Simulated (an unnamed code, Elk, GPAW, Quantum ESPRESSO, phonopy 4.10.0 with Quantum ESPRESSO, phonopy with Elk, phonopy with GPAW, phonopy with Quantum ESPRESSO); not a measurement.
**CaRe (Pm-3m): modes at Γ in several programs**

Is this structure of CaRe (Pm-3m) stable at the zone centre, and do the programs agree?

Calculated with Quantum ESPRESSO 7.5; DFT PBEsol, plane waves, GBRV ultrasoft pseudopotentials (first level).

The structure was built from a prototype and need not be the compound's stable phase.

## (1) Starting point

Symmetry: Pm-3m, No. 221, cubic system. The conventional cell has a = 3.779 Å, b = 3.779 Å, c = 3.779 Å, α = 90.00°, β = 90.00°, γ = 90.00°. Nearest to Ca lie 8 Re at 3.27 Å. Nearest to Re lie 8 Ca at 3.27 Å. Farther neighbours are not listed.

As a file:

```cif
data_structure
_symmetry_space_group_name_H-M 'Pm-3m'
_symmetry_Int_Tables_number 221
_cell_length_a 3.7788
_cell_length_b 3.7788
_cell_length_c 3.7788
_cell_angle_alpha 90.000
_cell_angle_beta 90.000
_cell_angle_gamma 90.000
_cell_volume 53.96
loop_
_atom_site_label
_atom_site_type_symbol
_atom_site_symmetry_multiplicity
_atom_site_Wyckoff_symbol
_atom_site_fract_x
_atom_site_fract_y
_atom_site_fract_z
_atom_site_occupancy
Ca1 Ca 1 a 0.00000 0.00000 0.00000 1
Re1 Re 1 b 0.50000 0.50000 0.50000 1
```

## (2) A probe with smearing

A cheap run with smearing and empty bands tells whether the crystal has a gap, which sets the smearing width and the k meshes later on.

This step: DFT PBEsol, scalar-relativistic, plane waves, PAW; PAW set soft_1 (unnamed code).

Input file input.yaml:

```yaml
crystal:
  lattice:
    - [3.77882964, 0.0, 0.0]
    - [0.0, 3.77882964, 0.0]
    - [0.0, 0.0, 3.77882964]
  atoms:
    - { symbol: Ca, position: [0.0, 0.0, 0.0] }
    - { symbol: Re, position: [0.5, 0.5, 0.5] }
kpoints:
  mp_grid: { grid: [6, 6, 6] }
hamiltonian:
  xc: pbesol
  pseudopotentials: { kind: paw, paw: { folder: soft_1 }, xc_functional: pbe }
scf:
  occupations: { method: gaussian, width: 0.1 }
output:
  forces: true
  stress: true
  eigenvalues: true
```

Started as:

```console
dft run input.yaml --threads 2 --pin off --max-ram 5120MiB --backend cpu --events-out ev --progress --plain --runs-dir out
```

Numbers of over 12 decimals in the logs are rounded to 6 here.

The log of the run:

```text
Engine: dft, x86_64-unknown-linux-gnu
Pseudopotentials: kind: paw
Pseudopotential: Ca, paw, valence charge 10, recommended cutoff 420 eV (normal), soft_1/Ca.paw
Pseudopotential: Re, paw, valence charge 15, recommended cutoff 420 eV (normal), soft_1/Re.paw
Functional definition: PBEsol
  exchange = pbesol_x
  correlation = pbesol_c
Crystal: 2 atoms, lattice volume = 53.960 Å³
Basis set: ecut = 420 eV, 1021 PW (Γ), exchange–correlation on 54×54×54 points (8 copies of the dense FFT grid, shifted against one another)
Bands: 17, of which v1, the nominal top of the filled ones, is band 13 counted from 1 (12 counted from 0)
Symmetry: 48 space group operations
Space group: Pm-3m (ITA 221), of the structure as read, at distance tolerance 3.8e-5 Å
k-points: 20 of 216
Non-local potential: Ca, projectors of the file, l = 0: 3, l = 1: 2, l = 2: 2
Non-local potential: Re, projectors of the file, l = 0: 3, l = 1: 2, l = 2: 2, l = 3: 1
[...]
E_ewald      = -2215.302751
  E_core_change = 0.352121  (= ΣΔE_core)
  E_smearing   = -0.049170  (= −TS)
  E_closure    = 0.000000  (closes the sum)
  Σ components = -12528.096751   (vs F -12528.096751, Δ=0.00e0)
--- Forces (eV/Å), atoms counted from 1 ---
  atom   1  Ca    -0.00000000    -0.00000000    -0.00000000
  atom   2  Re     0.00000000    -0.00000000     0.00000000
  max |Σ_I F_I| component: 1.04e-29 eV/Å
--- Stress (GPa, compression-positive) ---
      -14.612448      -0.000000       0.000000
       -0.000000     -14.612448       0.000000
        0.000000       0.000000     -14.612448
  P = ⅓ Tr σ = -14.6124 GPa (-146.124 kbar)
--- Band table (eV; the first three rows and the last of 20) ---
  k-point 0: bands = [... 9 lower, 7.5818, 7.5818, 9.5142, 9.5142, 9.5142, 13.4523, 13.4523, 15.3992]
  k-point 1: bands = [... 9 lower, 7.7089, 7.7578, 9.3995, 9.3995, 9.5730, 13.0709, 13.1371, 14.2004]
  k-point 2: bands = [... 9 lower, 8.0023, 8.0477, 9.1850, 9.1850, 9.6978, 11.4124, 12.4911, 13.3618]
  k-point 19: bands = [... 9 lower, 8.1063, 8.1063, 10.2669, 10.2669, 10.2669, 10.4479, 10.4479, 11.7710]
[key lines of the parts left out:]
SCF converged after 8 iterations
Free energy (F): -12528.096751 eV
Fermi energy:    9.086826 eV
```

The job ended after 0.7 s (2 threads of Intel Xeon at 2.60GHz (Ice Lake), shared host; peak memory 0.35 GiB).

Worked out from the results:

- pressure: -14.61 GPa
- volume per atom: 26.98 Å³
- gap on the k-mesh: 0 eV

No gap opens on this mesh, so smearing is kept; the start stands at -15 GPa.

## (3) The level's own cell, Quantum ESPRESSO PBEsol

A level has its own equilibrium cell, which is sought here; levels that aren't relaxed below take the first one's cell. Plane waves with GBRV ultrasoft potentials: the basis doesn't move with the atoms and converges with the cutoff.

This step: DFT PBEsol, plane waves, GBRV ultrasoft pseudopotentials (Quantum ESPRESSO 7.5).

Input file relax.py:

```python
import os
import numpy as np
from ase.io import read, write
from ase.calculators.espresso import Espresso, EspressoProfile
from ase.constraints import FixSymmetry
from ase.optimize import BFGS
from ase.filters import FrechetCellFilter

def calculator(label):
    return Espresso(profile=EspressoProfile(command='mpirun -n 2 pw.x -nk 2', pseudo_dir=os.path.abspath('pseudo')), directory=label,
                    pseudopotentials={'Ca': 'Ca.upf', 'Re': 'Re.upf'}, kpts=(12, 12, 12),
                    input_data=dict(ecutwfc=54.0, ecutrho=324.0, occupations='smearing', smearing='fd', degauss=0.00735, conv_thr=1e-10,
                                    mixing_beta=0.7, electron_maxstep=200, tprnfor=True, tstress=True))

atoms = read('POSCAR')
atoms.set_constraint(FixSymmetry(atoms, symprec=1e-3))
atoms.calc = calculator('relax')
opt = BFGS(FrechetCellFilter(atoms), trajectory='relax.traj')
if not opt.run(fmax=0.002, steps=80):
    raise RuntimeError('relaxation not converged')
print('cell', atoms.cell.cellpar().round(4), 'volume per atom', round(atoms.get_volume() / len(atoms), 4))
```

Input file POSCAR:

```
Ca Re
 1.0000000000000000
     3.7788296400000001    0.0000000000000000    0.0000000000000000
     0.0000000000000000    3.7788296400000001    0.0000000000000000
     0.0000000000000000    0.0000000000000000    3.7788296400000001
 Ca  Re 
   1   1
Direct
  0.0000000000000000  0.0000000000000000  0.0000000000000000
  0.5000000000000000  0.5000000000000000  0.5000000000000000
```

Started as:

```console
python relax.py
```

The log of the run:

```text
[clock times left out]
Step          Energy          fmax
BFGS:    0    -3604.620244        2.483531
BFGS:    1    -3604.867543        2.199560
BFGS:    2    -3605.493210        0.369410
BFGS:    3    -3605.505800        0.114600
BFGS:    4    -3605.506559        0.003758
BFGS:    5    -3605.506555        0.000018
cell [ 3.3958  3.3958  3.3958 90.     90.     90.    ] volume per atom 19.579
```

The steps of the relaxation:

| step | energy less that of the first step (eV) | volume (Å³) |
| --- | --- | --- |
| 1 | 0.0000 | 53.96 |
| 2 | -0.2473 | 51.16 |
| 3 | -0.8730 | 37.90 |
| 4 | -0.8856 | 39.57 |
| 5 | -0.8863 | 39.17 |
| 6 | -0.8863 | 39.16 |

| conventional cell, symmetrised | before | after | change |
| --- | --- | --- | --- |
| a (Å) | 3.779 | 3.396 | -10.1 % |
| b (Å) | 3.779 | 3.396 | -10.1 % |
| c (Å) | 3.779 | 3.396 | -10.1 % |
| volume (Å³/atom) | 26.98 | 19.58 | -27.4 % |

The relaxed structure:

```
CELL_PARAMETERS angstrom
3.39578 0.00000 0.00000
0.00000 3.39578 0.00000
0.00000 0.00000 3.39578
ATOMIC_POSITIONS crystal
Ca 0.00000 0.00000 0.00000
Re 0.50000 0.50000 0.50000
```

Numbers from this step:

| Item | Value |
| --- | --- |
| volume per atom | 19.58 Å³ |

The cutoff is raised for this step, since the stress converges more slowly than the forces and a low one would shrink the cell.

## (4) Displaced cells, Quantum ESPRESSO PBEsol (own cell)

At the zone centre all cells move alike, so single atoms of the unit cell are moved, by 0.01 Å along the few directions that symmetry leaves unlike.

Input file forces.py:

```python
import os
import numpy as np
from ase.io import read, write
from ase.calculators.espresso import Espresso, EspressoProfile
from glob import glob

def calculator(label):
    return Espresso(profile=EspressoProfile(command='mpirun -n 2 pw.x -nk 2', pseudo_dir=os.path.abspath('pseudo')), directory=label,
                    pseudopotentials={'Ca': 'Ca.upf', 'Re': 'Re.upf'}, kpts=(12, 12, 12),
                    input_data=dict(ecutwfc=40.0, ecutrho=240.0, occupations='smearing', smearing='fd', degauss=0.00735, conv_thr=1e-10,
                                    mixing_beta=0.7, electron_maxstep=200, tprnfor=True, tstress=False))

forces = []
for name in sorted(glob('POSCAR-*')):
    atoms = read(name, format='vasp')
    atoms.calc = calculator(name.replace('POSCAR', 'disp'))
    forces.append(atoms.get_forces())
    print(name, 'energy', round(atoms.get_potential_energy(), 6), 'eV  largest force', round(float(abs(forces[-1]).max()), 5), 'eV/A', flush=True)
np.save('forces.npy', np.array(forces))
```

Input file POSCAR:

```
Ca Re
 1.0000000000000000
     3.3957830000000011    0.0000000000000000    0.0000000000000000
     0.0000000000000000    3.3957830000000011    0.0000000000000000
     0.0000000000000000    0.0000000000000000    3.3957830000000011
 Ca  Re 
   1   1
Direct
  0.0000000000000000  0.0000000000000000  0.0000000000000000
  0.5000000000000000  0.5000000000000000  0.5000000000000000
```

Input file displace.py:

```python
import phonopy
from phonopy.interface.calculator import read_crystal_structure, write_supercells_with_displacements

cell, info = read_crystal_structure('POSCAR', interface_mode='vasp')
ph = phonopy.Phonopy(cell, supercell_matrix=[1, 1, 1], primitive_matrix='P')
ph.generate_displacements(distance=0.01)
write_supercells_with_displacements('vasp', ph.supercell, ph.supercells_with_displacements)
ph.save('phonopy_disp.yaml')
print(len(ph.supercells_with_displacements), 'displaced supercells of', len(ph.supercell), 'atoms')
```

Started as:

```console
python displace.py
python forces.py
```

The log of the run:

```text
POSCAR-001 energy -3605.490607 eV  largest force 0.06775 eV/A
POSCAR-002 energy -3605.490607 eV  largest force 0.06774 eV/A
```

The largest force component is 0.068 eV/Å. The forces are taken at 40 Ry, well under the cutoff of the relaxation, so they carry a larger basis error.

## (5) Force constants by phonopy, Quantum ESPRESSO PBEsol (own cell)

Forces over shifts give the constants, symmetry fills in the rest, and the drift of the forces is removed so that the acoustic modes vanish at Γ.

Input file phonons.py:

```python
import numpy as np
import phonopy

ph = phonopy.load('phonopy_disp.yaml', produce_fc=False, is_nac=False)
f = np.load('forces.npy')
ph.forces = f - f.mean(axis=1, keepdims=True)
ph.produce_force_constants()
ph.symmetrize_force_constants()
ph.run_qpoints([[0, 0, 0]])
print('THz', np.round(ph.qpoints.frequencies[0], 3))
ph.set_irreps([0, 0, 0], degeneracy_tolerance=0.05)
ph.show_irreps()
```

Started as:

```console
python phonons.py
```

The log of the run:

```text
THz [0.    0.    0.    7.085 7.085 7.085]

-------------------------------
  Irreducible representations
-------------------------------
q-point: [0. 0. 0.]
Point group: m-3m
Point group at q-point: m-3m

Original rotation matrices:

     1         2         3         4         5         6
 --------  --------  --------  --------  --------  --------
  1  0  0  -1  0  0   0 -1  0   0  1  0  -1  0  0   1  0  0
  0  1  0   0 -1  0   1  0  0  -1  0  0   0 -1  0   0  1  0
  0  0  1   0  0 -1   0  0  1   0  0 -1   0  0  1   0  0 -1

     7         8         9        10        11        12
 --------  --------  --------  --------  --------  --------
  0  1  0   0 -1  0   1  0  0  -1  0  0   0 -1  0   0  1  0
 -1  0  0   1  0  0   0 -1  0   0  1  0  -1  0  0   1  0  0
  0  0  1   0  0 -1   0  0 -1   0  0  1   0  0 -1   0  0  1

    13        14        15        16        17        18
 --------  --------  --------  --------  --------  --------
 -1  0  0   1  0  0   0  1  0   0 -1  0   0  0  1   0  0 -1
  0  1  0   0 -1  0   1  0  0  -1  0  0   1  0  0  -1  0  0
  0  0 -1   0  0  1   0  0 -1   0  0  1   0  1  0   0 -1  0

    19        20        21        22        23        24
 --------  --------  --------  --------  --------  --------
  0  0  1   0  0 -1   0  0  1   0  0 -1   0  0  1   0  0 -1
  0 -1  0   0  1  0  -1  0  0   1  0  0   0  1  0   0 -1  0
  1  0  0  -1  0  0   0 -1  0   0  1  0  -1  0  0   1  0  0

    25        26        27        28        29        30
 --------  --------  --------  --------  --------  --------
  0  0 -1   0  0  1   0  0 -1   0  0  1   0  0 -1   0  0  1
  1  0  0  -1  0  0   0 -1  0   0  1  0  -1  0  0   1  0  0
  0 -1  0   0  1  0  -1  0  0   1  0  0   0  1  0   0 -1  0

    31        32        33        34        35        36
 --------  --------  --------  --------  --------  --------
  0  0 -1   0  0  1   0  1  0   0 -1  0   1  0  0  -1  0  0
[...]
37        38        39        40        41        42
 --------  --------  --------  --------  --------  --------
[...]
43        44        45        46        47        48
 --------  --------  --------  --------  --------  --------
[...]
Transformation matrix:

 1.000  0.000  0.000
 0.000  1.000  0.000
 0.000  0.000  1.000

Rotation matrices after transformation matrix:

     E         i        C4        S4       C4^2       sgh
 --------  --------  --------  --------  --------  --------
[...]
C4        S4       C4^2       sgh       C2        sgd
 --------  --------  --------  --------  --------  --------
[...]
C4^2       sgh       C2        sgd       C3        S6
 --------  --------  --------  --------  --------  --------
[...]
C2        sgd       C3        S6        C4        S4
 --------  --------  --------  --------  --------  --------
[...]
C3        S6        C2        sgd       C3        S6
 --------  --------  --------  --------  --------  --------
[...]
C4        S4        C3        S6        C4        S4
 --------  --------  --------  --------  --------  --------
[...]
0  1  0   0 -1  0   0  0  1   0  0 -1   0  0  1   0  0 -1
  1  0  0  -1  0  0   1  0  0  -1  0  0   0 -1  0   0  1  0

    C3        S6        C2        sgd       C3        S6
 --------  --------  --------  --------  --------  --------
  0 -1  0   0  1  0  -1  0  0   1  0  0   0 -1  0   0  1  0
  0  0  1   0  0 -1   0  0  1   0  0 -1   0  0 -1   0  0  1
 -1  0  0   1  0  0   0  1  0   0 -1  0   1  0  0  -1  0  0

    C2        sgd       C3        S6        C4        S4
 --------  --------  --------  --------  --------  --------
 -1  0  0   1  0  0   0  1  0   0 -1  0   1  0  0  -1  0  0
  0  0 -1   0  0  1   0  0 -1   0  0  1   0  0 -1   0  0  1
  0 -1  0   0  1  0  -1  0  0   1  0  0   0  1  0   0 -1  0

Character table:

  1 (   0.000): T1u
    ( 3,   0.0) ( 3, 180.0) ( 1,   0.0) ( 1, 180.0) ( 1, 180.0) ( 1,   0.0)
    ( 1,   0.0) ( 1, 180.0) ( 1, 180.0) ( 1,   0.0) ( 1, 180.0) ( 1,   0.0)
    ( 1, 180.0) ( 1,   0.0) ( 1, 180.0) ( 1,   0.0) ( 0,   0.0) ( 0,   0.0)
    ( 1, 180.0) ( 1,   0.0) ( 0,   0.0) ( 0,   0.0) ( 1,   0.0) ( 1, 180.0)
    ( 0,   0.0) ( 0,   0.0) ( 1, 180.0) ( 1,   0.0) ( 0,   0.0) ( 0,   0.0)
    ( 1,   0.0) ( 1, 180.0) ( 0,   0.0) ( 0,   0.0) ( 1,   0.0) ( 1, 180.0)
    ( 0,   0.0) ( 0,   0.0) ( 1, 180.0) ( 1,   0.0) ( 0,   0.0) ( 0,   0.0)
    ( 1, 180.0) ( 1,   0.0) ( 0,   0.0) ( 0,   0.0) ( 1,   0.0) ( 1, 180.0)

  4 (   7.085): T1u
    ( 3,   0.0) ( 3, 180.0) ( 1,   0.0) ( 1, 180.0) ( 1, 180.0) ( 1,   0.0)
    ( 1,   0.0) ( 1, 180.0) ( 1, 180.0) ( 1,   0.0) ( 1, 180.0) ( 1,   0.0)
    ( 1, 180.0) ( 1,   0.0) ( 1, 180.0) ( 1,   0.0) ( 0,   0.0) ( 0,   0.0)
    ( 1, 180.0) ( 1,   0.0) ( 0,   0.0) ( 0,   0.0) ( 1,   0.0) ( 1, 180.0)
    ( 0,   0.0) ( 0,   0.0) ( 1, 180.0) ( 1,   0.0) ( 0,   0.0) ( 0,   0.0)
    ( 1,   0.0) ( 1, 180.0) ( 0,   0.0) ( 0,   0.0) ( 1,   0.0) ( 1, 180.0)
    ( 0,   0.0) ( 0,   0.0) ( 1, 180.0) ( 1,   0.0) ( 0,   0.0) ( 0,   0.0)
    ( 1, 180.0) ( 1,   0.0) ( 0,   0.0) ( 0,   0.0) ( 1,   0.0) ( 1, 180.0)
```

Worked out from the results:

```
highest optical zone-centre mode (no LO-TO term) : 236.3 cm⁻¹
lowest optical zone-centre mode                  : 236.3 cm⁻¹
```

No LO-TO term; unit eigenvectors of the mass-weighted matrix. The modes at Γ (shares of kinetic energy by element, %):

| mode | frequency (cm⁻¹) | symmetry | Ca % | Re % |
| --- | --- | --- | --- | --- |
| 1 | 0.0 | T1u | 18 | 82 |
| 2 | 0.0 | T1u | 18 | 82 |
| 3 | 0.0 | T1u | 18 | 82 |
| 4 | 236.3 | T1u | 82 | 18 |
| 5 | 236.3 | T1u | 82 | 18 |
| 6 | 236.3 | T1u | 82 | 18 |

Displacements in mode 5 (236.3 cm⁻¹), the largest set to 1:
```
Ca1  0.00  0.00  1.00
Re2  0.00  0.00 -0.22
```

The lowest optical mode at Γ lies at 236 cm⁻¹.

## (6) Displaced cells, GPAW LDA

Plane waves don't move with the atoms and converge with the cutoff; the PAW setups add fixed atomic parts.

This step: DFT LDA, scalar-relativistic, plane waves, GPAW PAW setups (GPAW 26.7.0).

Input file forces.py:

```python
import os
import numpy as np
from ase.io import read, write
from gpaw import GPAW, PW, FermiDirac
from glob import glob
from ase.parallel import parprint, world

def calculator(label):
    return GPAW(mode=PW(500), xc='LDA', kpts={'size': (12, 12, 12), 'gamma': True}, occupations=FermiDirac(0.1),
                convergence={'forces': 1e-4, 'density': 1e-7}, maxiter=200, txt=label + '.txt')

forces = []
for name in sorted(glob('POSCAR-*')):
    atoms = read(name, format='vasp')
    atoms.calc = calculator(name.replace('POSCAR', 'disp'))
    forces.append(atoms.get_forces())
    parprint(name, 'energy', round(atoms.get_potential_energy(), 6), 'eV  largest force', round(float(abs(forces[-1]).max()), 5), 'eV/A', flush=True)
if world.rank == 0:
    np.save('forces.npy', np.array(forces))
```

POSCAR is that of step 4.

displace.py is that of step 4.

Started as:

```console
python displace.py
mpirun -n 2 gpaw python forces.py
```

The log of the run:

```text
POSCAR-001 energy -12.371789 eV  largest force 0.06504 eV/A
POSCAR-002 energy -12.371789 eV  largest force 0.06504 eV/A
```

Worked out from the results:

| Quantity | Value |
| --- | --- |
| net force left over, by displaced cell | 0, 0 eV/Å |

The largest force component is 0.065 eV/Å.

[end of part 1 of 2]

[Host names and launcher messages were left out of these logs when they were recorded.]

[Logs are printed without paths, hosts, clocks, repeated set-up lines and the standing remarks that a program may print on its own settings, such as how far it seeks lower states.]

[Hosts, paths, dates, database ids (printed as entryN), source tags and the programs' standing remarks are cut or masked in the printed files.]
